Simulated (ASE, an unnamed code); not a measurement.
# Random rock-salt alloy of MnO and NiO (512 atoms): cost and accuracy of settings, part 2 of 3

One fixed geometry of random rock-salt alloy of MnO and NiO (512 atoms) is solved on a ladder of settings. A setting counts as converged where the r.m.s. difference of forces stays under 1 % of the r.m.s. force.

unnamed code; Kohn-Sham DFT, PBE, PAW (set soft_2), plane waves.

The cell: 96 Ni, 256 O and 160 Mn. The host structure and its lattice constant were typed by rule, without a check against the phase diagram. Without a Hubbard term or exact exchange, open shells on Mn and Ni are likely too delocalised. Only the Γ point is sampled, in a cell whose shortest periodic width is 17 Å.

So far. Step 3 (RPW86 exchange with PBE correlation+rVV10): Forces differ from the reference by 45 meV/Å r.m.s., 17 % of their size; the pressure by +2.2 GPa. The magnetic state differs (moment -50.4 against -63.2 μB), so this needn't be the setting's effect alone.

## Step 4: Cutoff 350 eV

The basis is cut, and this run measures the price in accuracy. It goes from 420 to 350 eV.

This step: Kohn-Sham DFT, PBE, PAW (set soft_2), plane waves (unnamed code).

Contents of input.yaml:

```yaml
crystal:
  lattice:
    - [17.378, 0.0, 0.0]
    - [0.0, 17.378, 0.0]
    - [0.0, 0.0, 17.378]
  atoms:
    [... the 512 atom lines of step 2 ...]
magnetization:
  spin_polarized: true
kpoints:
  mp_grid: { grid: [1, 1, 1] }
hamiltonian:
  xc: pbe
scf:
  occupations: { method: gaussian, width: 0.05 }
output:
  forces: true
  stress: true
  populations: intrinsic
  dos:
    method: { smearing: { sigma: 0.1 } }
    de: 0.1
    projected: { site_lists: { Mn: [Mn], Ni: [Ni], O: [O] } }
  eigenvalues: true
basis:
  ecutwfc: "350 eV"
```

Run with:

```console
$ dft run input.yaml --threads 32 --pin off --max-ram 143360MiB --backend cuda --events-out ev --progress --plain --runs-dir out
```

Numbers of over 12 decimals in the logs are rounded to 6 here.

Log:

```text
Warning: basis.ecutwfc = 350 eV is below the records' recommended 420 eV, and the density's cutoff is lower with it unless basis.ecutrho_ratio is high enough to keep the records' density cutoff: compare with a run at a higher cutoff
[...]
GPU FFT provider: cuFFT
GPU libraries: cuBLAS 13.8.1, cuFFT 12.4.0, cuSOLVER 12.3.2
[...]
Crystal: 512 atoms, lattice volume = 5248.067 Å³
Basis set: ecut = 350 eV, 78205 PW (Γ), exchange–correlation on 216×216×216 points (8 copies of the dense FFT grid, shifted against one another)
Bands: 3946, of which v1, the nominal top of the filled ones, is band 2832 counted from 1 (2831 counted from 0)
Symmetry: 1 space group operations
[...]
k-points: 1
[...]
Starting moments: Σ|m| = 912 μB on 256 of 512 sites
[...]
GPU buffer pool allocated for 1259712 grid points (all kernels)
[...]
SCF iter   1: F=—  HF=-1330408.789734 eV  |F-HF|=—  |Δ(HF+E_count)|=         —  Δρ=2.77e-1 (↑2.77e-1 ↓2.68e-1)  dr2=3.19e4  dr2_m=9.50e2  M=-35.107 μB ∫|m|=538.862 μB  β_m=0.30  ethr=3.10e-3
[...]
SCF iter   3: F=—  HF=-1329677.959132 eV  |F-HF|=—  |Δ(HF+E_count)|=    1.91e2  Δρ=2.28e-1 (↑2.28e-1 ↓2.23e-1)  dr2=1.96e4  dr2_m=4.33e2  M=-63.568 μB ∫|m|=778.055 μB  β_m=0.30  ethr=3.10e-3
[...]
SCF iter  11: F=—  HF=-1329543.781372 eV  |F-HF|=—  |Δ(HF+E_count)|=    5.35e0  Δρ=3.58e-2 (↑3.58e-2 ↓3.07e-2)  dr2=1.71e2  dr2_m=2.30e1  M=-60.491 μB ∫|m|=864.048 μB  β_m=0.30  ethr=3.10e-3
[...]
SCF iter  13: F=—  HF=-1329543.787583 eV  |F-HF|=—  |Δ(HF+E_count)|=    1.86e1  Δρ=3.43e-2 (↑3.43e-2 ↓2.51e-2)  dr2=1.24e2  dr2_m=1.96e1  M=-59.574 μB ∫|m|=862.999 μB  β_m=0.12  ethr=3.01e-3
[...]
SCF iter  94: F=—  HF=-1329543.077125 eV  |F-HF|=—  |Δ(HF+E_count)|=   6.15e-8  Δρ=8.41e-7 (↑6.51e-7 ↓8.41e-7)  dr2=1.63e-7  dr2_m=1.20e-8  M=-58.121 μB ∫|m|=872.081 μB  β_m=0.13  ethr=2.73e-12
SCF iter  95: F=-1329543.077125 eV  HF=-1329543.077125 eV  |F-HF|=5.26e-8  |Δ(HF+E_count)|=   5.59e-9  Δρ=3.35e-7 (↑3.00e-7 ↓3.35e-7)  dr2=5.68e-8  dr2_m=1.77e-9  M=-58.121 μB ∫|m|=872.081 μB  ethr=1.77e-12
SCF 1 converged in 95 iterations: F = -1329543.077125 eV  dr2 = 5.68e-8
[...]
SCF converged after 95 iterations
Magnetization: -58.1206 μB (2802.9397 up, 2861.0603 down)
Absolute magnetization: 872.4926 μB (∫|ρ↑−ρ↓|, with the PAW one-centre terms)
[...]
Per-site moments (μB) at R_I (Å): [(-1.348020, 0.887902), (-0.102864, 0.884415), (3.974920, 0.899946), (-0.00737521, 0.881654), (-3.968011, 0.892838), [...]
Free energy (F): -1329543.077125 eV
[...]
Internal energy: -1329542.810605 eV  (E = F + TS)
E sigma→0 (E₀):  -1329542.943865 eV
Entropy (-TS):   -0.266520 eV (-0.521 meV/atom)
Fermi energy:    13.779399 eV
[...]
Σ components = -1329543.077125   (vs F -1329543.077125, Δ=0.00e0)
--- Forces (eV/Å), atoms counted from 1 ---
[... 512 lines of forces left out ...]
  max |Σ_I F_I| component: 4.08e-4 eV/Å
--- Stress (GPa, compression-positive) ---
        0.553457       0.126227       0.025220
        0.126227       0.417163       0.059562
        0.025220       0.059562       0.742628
  P = ⅓ Tr σ = 0.5711 GPa (5.711 kbar)
--- Band table (eV) ---
[... left out ...]
--- intrinsic populations: 512 sites ---
  site symbol       q [e]    m [muB]
[... 512 lines, one an atom, left out ...]
  spilling = -0.000000 (of n_electrons = 5664.000000)
```

It took 72 s on 1 × NVIDIA GB200 with 32 threads of Arm Neoverse V2, shared host; peak memory 5.4 GiB.

That memory is the host's; the program planned up to 57.1 GiB on the GPU.

The program notes that the cutoff lies under the one recommended for these potentials.

Forces differ from the reference by 25 meV/Å r.m.s., 9.6 % of their size; the energy by +45 meV/atom and the pressure by +0.11 GPa. The magnetic state differs (moment -58.1 against -63.2 μB), so this needn't be the setting's effect alone.

## Step 5: Accuracy low

The program's preset is set to low. The cutoff stays at 420 eV, so this doesn't test the plane-wave basis.

input.yaml, as its differences from that of step 4:

```diff
@@ -24,3 +24,2 @@
   eigenvalues: true
-basis:
-  ecutwfc: "350 eV"
+accuracy: low
```

Log:

```text
[...]
GPU FFT provider: cuFFT
GPU libraries: cuBLAS 13.8.1, cuFFT 12.4.0, cuSOLVER 12.3.2
[...]
Crystal: 512 atoms, lattice volume = 5248.067 Å³
Basis set: ecut = 420 eV, 102399 PW (Γ), exchange–correlation on 240×240×240 points (8 copies of the dense FFT grid, shifted against one another)
Bands: 3946, of which v1, the nominal top of the filled ones, is band 2832 counted from 1 (2831 counted from 0)
Symmetry: 1 space group operations
[...]
k-points: 1
[...]
Starting moments: Σ|m| = 912 μB on 256 of 512 sites
[...]
GPU buffer pool allocated for 1728000 grid points (all kernels)
[...]
SCF iter   1: F=—  HF=-1330424.640251 eV  |F-HF|=—  |Δ(HF+E_count)|=         —  Δρ=2.76e-1 (↑2.76e-1 ↓2.67e-1)  dr2=3.18e4  dr2_m=9.45e2  M=-35.250 μB ∫|m|=540.438 μB  β_m=0.30  ethr=3.10e-3
[...]
SCF iter  92: F=-1329565.987806 eV  HF=-1329565.987806 eV  |F-HF|=8.24e-8  |Δ(HF+E_count)|=  2.33e-10  Δρ=7.52e-7 (↑7.52e-7 ↓7.14e-7)  dr2=9.34e-8  dr2_m=1.26e-8  M=-63.229 μB ∫|m|=870.891 μB  ethr=1.77e-12
SCF 1 converged in 92 iterations: F = -1329565.987806 eV  dr2 = 9.34e-8
[...]
SCF converged after 92 iterations
Magnetization: -63.2293 μB (2800.3854 up, 2863.6146 down)
Absolute magnetization: 871.4564 μB (∫|ρ↑−ρ↓|, with the PAW one-centre terms)
[...]
Per-site moments (μB) at R_I (Å): [(-1.345492, 0.887902), (-0.100657, 0.884415), (3.975470, 0.899946), (-0.0070783, 0.881654), (-3.968228, 0.892838), [...]
Free energy (F): -1329565.987806 eV
[...]
Internal energy: -1329565.724586 eV  (E = F + TS)
E sigma→0 (E₀):  -1329565.856196 eV
Entropy (-TS):   -0.263220 eV (-0.514 meV/atom)
Fermi energy:    13.791005 eV
[...]
--- Forces (eV/Å), atoms counted from 1 ---
[... 512 lines of forces left out ...]
  max |Σ_I F_I| component: 2.40e-4 eV/Å
--- Stress (GPa, compression-positive) ---
        0.443678       0.121126       0.032914
        0.121126       0.292681       0.058522
        0.032914       0.058522       0.637833
  P = ⅓ Tr σ = 0.4581 GPa (4.581 kbar)
--- Band table (eV) ---
[... left out ...]
--- intrinsic populations: 512 sites ---
  site symbol       q [e]    m [muB]
[... 512 lines, one an atom, left out ...]
  spilling = -0.000000 (of n_electrons = 5664.000000)
```

Run time: 89 s. Hardware: 1 × NVIDIA GB200 with 32 threads; peak memory 5.6 GiB; 3.8 min of CPU time.

That memory is the host's; the program planned up to 70.2 GiB on the GPU.

Forces differ from the reference by 0 meV/Å r.m.s., 0 % of their size. The change had no effect here: energy, forces and cycles are those of the reference.

## Step 6: Functional BLYP

BLYP pairs Becke exchange with LYP correlation, a common choice for molecules and liquids; it tends to underbind solids.

This step: Kohn-Sham DFT, BLYP, PAW (set soft_2), plane waves (unnamed code).

input.yaml, the sections that differ from step 5:

```yaml
hamiltonian:
  xc: blyp
output:
  forces: true
  stress: true
  populations: true
  dos:
    method: { smearing: { sigma: 0.08 } }
    de: 0.1
    projected: { site_lists: { Mn: [Mn], Ni: [Ni], O: [O] } }
  eigenvalues: true
# crystal, magnetization, kpoints, scf: as in step 5
# accuracy: removed
```

Log:

```text
[...]
GPU FFT provider: cuFFT
GPU libraries: cuBLAS 13.8.1, cuFFT 12.4.0, cuSOLVER 12.3.2
[...]
Crystal: 512 atoms, lattice volume = 5248.067 Å³
Basis set: ecut = 420 eV, 102399 PW (Γ), exchange–correlation on 240×240×240 points (8 copies of the dense FFT grid, shifted against one another)
Bands: 3946, of which v1, the nominal top of the filled ones, is band 2832 counted from 1 (2831 counted from 0)
Symmetry: 1 space group operations
[...]
k-points: 1
[...]
Starting moments: Σ|m| = 912 μB on 256 of 512 sites
[...]
GPU buffer pool allocated for 1728000 grid points (all kernels)
[...]
SCF iter   1: F=—  HF=-1332963.952103 eV  |F-HF|=—  |Δ(HF+E_count)|=         —  Δρ=2.79e-1 (↑2.79e-1 ↓2.69e-1)  dr2=3.33e4  dr2_m=9.77e2  M=-33.559 μB ∫|m|=534.387 μB  β_m=0.30  ethr=3.10e-3
[...]
SCF iter   3: F=—  HF=-1332267.347837 eV  |F-HF|=—  |Δ(HF+E_count)|=    2.45e2  Δρ=2.41e-1 (↑2.41e-1 ↓2.33e-1)  dr2=2.13e4  dr2_m=4.61e2  M=-62.498 μB ∫|m|=765.278 μB  β_m=0.30  ethr=3.10e-3
[...]
SCF iter  12: F=—  HF=-1332096.618053 eV  |F-HF|=—  |Δ(HF+E_count)|=   4.54e-1  Δρ=5.34e-2 (↑5.34e-2 ↓3.38e-2)  dr2=3.71e2  dr2_m=2.72e1  M=-62.810 μB ∫|m|=857.326 μB  β_m=0.30  ethr=2.81e-3
[...]
SCF iter  14: F=—  HF=-1332102.313523 eV  |F-HF|=—  |Δ(HF+E_count)|=    3.76e1  Δρ=3.63e-2 (↑3.63e-2 ↓3.23e-2)  dr2=1.82e2  dr2_m=1.89e1  M=-59.141 μB ∫|m|=856.125 μB  β_m=0.14  ethr=2.81e-3
[...]
SCF iter  71: F=—  HF=-1332094.685520 eV  |F-HF|=—  |Δ(HF+E_count)|=   7.89e-2  Δρ=5.69e-5 (↑5.69e-5 ↓4.59e-5)  dr2=3.58e-4  dr2_m=6.28e-5  M=-61.394 μB ∫|m|=862.497 μB  ethr=9.01e-9
[...]
iteration 71: the SCF's residuals had fallen too slowly under its mixing. It goes on by minimising its free energy, and can end on another state than longer mixing would; under `scf.algorithm: density_mixing` no SCF does so, but by `scf.convergence.dm_fallback`
SCF iter  72: F=—  HF=-1332094.685481 eV  |F-HF|=—  |Δ(HF+E_count)|=   3.94e-5  Δρ=9.89e-5 (↑9.89e-5 ↓6.40e-5)  dr2=1.53e-3  dr2_m=1.52e-4  M=-61.412 μB ∫|m|=862.499 μB  ethr=6.32e-9
[...]
SCF iter  77: F=-1332094.685465 eV  HF=-1332094.685465 eV  |F-HF|=9.55e-9  |Δ(HF+E_count)|=  2.33e-10  Δρ=2.15e-7 (↑2.04e-7 ↓2.15e-7)  dr2=9.05e-9  dr2_m=8.91e-10  M=-61.397 μB ∫|m|=862.483 μB  ethr=1.00e-12
SCF 1 converged in 77 iterations: F = -1332094.685465 eV  dr2 = 9.05e-9
[...]
SCF converged after 77 iterations
Stability not told: the SCF's own minimisation came to no verdict on its close, and a probe of this close gave no reading; the lowest value that the minimisation read is 6.9e-1 (residual 1.0e0): no lower mode is shown, and none is ruled out
Magnetization: -61.3969 μB (2801.3016 up, 2862.6984 down)
Absolute magnetization: 863.1884 μB (∫|ρ↑−ρ↓|, with the PAW one-centre terms)
[...]
Per-site moments (μB) at R_I (Å): [(-1.326729, 0.887902), (-0.109549, 0.884415), (3.959916, 0.899946), (-0.00687027, 0.881654), (-3.952412, 0.892838), [...]
Free energy (F): -1332094.685465 eV
[...]
Internal energy: -1332094.399994 eV  (E = F + TS)
E sigma→0 (E₀):  -1332094.542730 eV
Entropy (-TS):   -0.285471 eV (-0.558 meV/atom)
Fermi energy:    14.134672 eV
[...]
Σ components = -1332094.685465   (vs F -1332094.685465, Δ=0.00e0)
--- Forces (eV/Å), atoms counted from 1 ---
[... 512 lines of forces left out ...]
  max |Σ_I F_I| component: 2.44e-3 eV/Å
--- Stress (GPa, compression-positive) ---
        6.503123       0.123662       0.018758
        0.123662       6.321305       0.056103
        0.018758       0.056103       6.683279
  P = ⅓ Tr σ = 6.5026 GPa (65.026 kbar)
--- Band table (eV) ---
[... left out ...]
--- Löwdin populations: 512 sites ---
  site symbol       q [e]    m [muB]
[... 512 lines, one an atom, left out ...]
  spilling = 0.004636 (of n_electrons = 5664.000000)
```

Run time: 5.7 min. Hardware: 1 × NVIDIA GB200 with 32 threads; peak memory 25 GiB.

That memory is the host's; the program planned up to 70.1 GiB on the GPU.

Forces differ from the reference by 51 meV/Å r.m.s., 20 % of their size; the pressure by +6.0 GPa. The magnetic state differs (moment -61.4 against -63.2 μB), so this needn't be the setting's effect alone.

## Step 7: What each setting buys

Each row is set against the plane-wave reference (Kohn-Sham DFT, PBE, PAW (set soft_2), plane waves; r.m.s. force component 0.257 eV/Å). Energies are set beside the reference only for runs with its functional, potentials and electron count. The program adds a Pulay correction for the finite basis to its stress, so pressure follows the cutoff otherwise than in a code without one. Times are for 1 × NVIDIA GB200 with 32 threads of Arm Neoverse V2, shared host. The reference's time includes ELF and grids, which some other runs skip.

```
                                        run  Δ force, r.m.s. (meV/Å)  share of r.m.s. force (%)  Δ energy (meV/atom)  Δ pressure (GPa)  cycles     time  host memory (GiB)  planned on the GPU (GiB)  moment (μB)
                                  reference                        -                          -                    -                 -      92     92 s                5.5                        70        -63.2
rPW86 exchange with PBE correlation+rVV10 †                     44.7                       17.4                    -              2.17      90     93 s                6.2                        71        -50.4
                            cutoff 350 eV †                     24.6                       9.59                 44.7             0.113      95     72 s                5.4                        57        -58.1
                               accuracy low                        0                          0                    0                 0      92     89 s                5.6                        70        -63.2
                          functional BLYP †                     50.7                       19.8                    -              6.04      77  5.7 min                 25                        70        -61.4
```

† The run ended on another magnetic state or by a fallback minimiser, so its differences needn't be the setting's alone.

## Step 8: What the reference run shows

With the settings judged, the reference run is read for its physics.

Length of the force by element:

```
element  coordination  atoms  mean length of the force (eV/Å)  spread   least   most
     Mn           all    160                            0.591   0.251   0.165   1.28
     Ni           all     96                            0.304   0.121  0.0791  0.734
      O           all    256                            0.282   0.134  0.0222  0.723
```

Löwdin charges by element (they lack the spilled electrons, 0.057 e an atom on average):

```
element  coordination  atoms  mean charge (e)  spread  least    most
     Mn           all    160             1.18  0.0146   1.14    1.21
     Ni           all     96            0.977  0.0248  0.894    1.03
      O           all    256           -0.988  0.0153  -1.02  -0.944
```

Magnetic moments by element:

```
element  coordination  atoms  mean moment (μB)  spread   least   most
     Mn           all    160            -0.344    3.91   -4.01   4.00
     Ni           all     96            0.0226    1.36   -1.46   1.47
      O           all    256           -0.0105   0.102  -0.247  0.235
```

(Part 2 of 3 ends here.)

[Logs are printed without paths, hosts, clocks, repeated set-up lines and the standing remarks that a program may print on its own settings, such as how far it seeks lower states.]

[Hosts, paths, dates, database ids (printed as entryN), source tags and the programs' standing remarks are cut or masked in the printed files.]
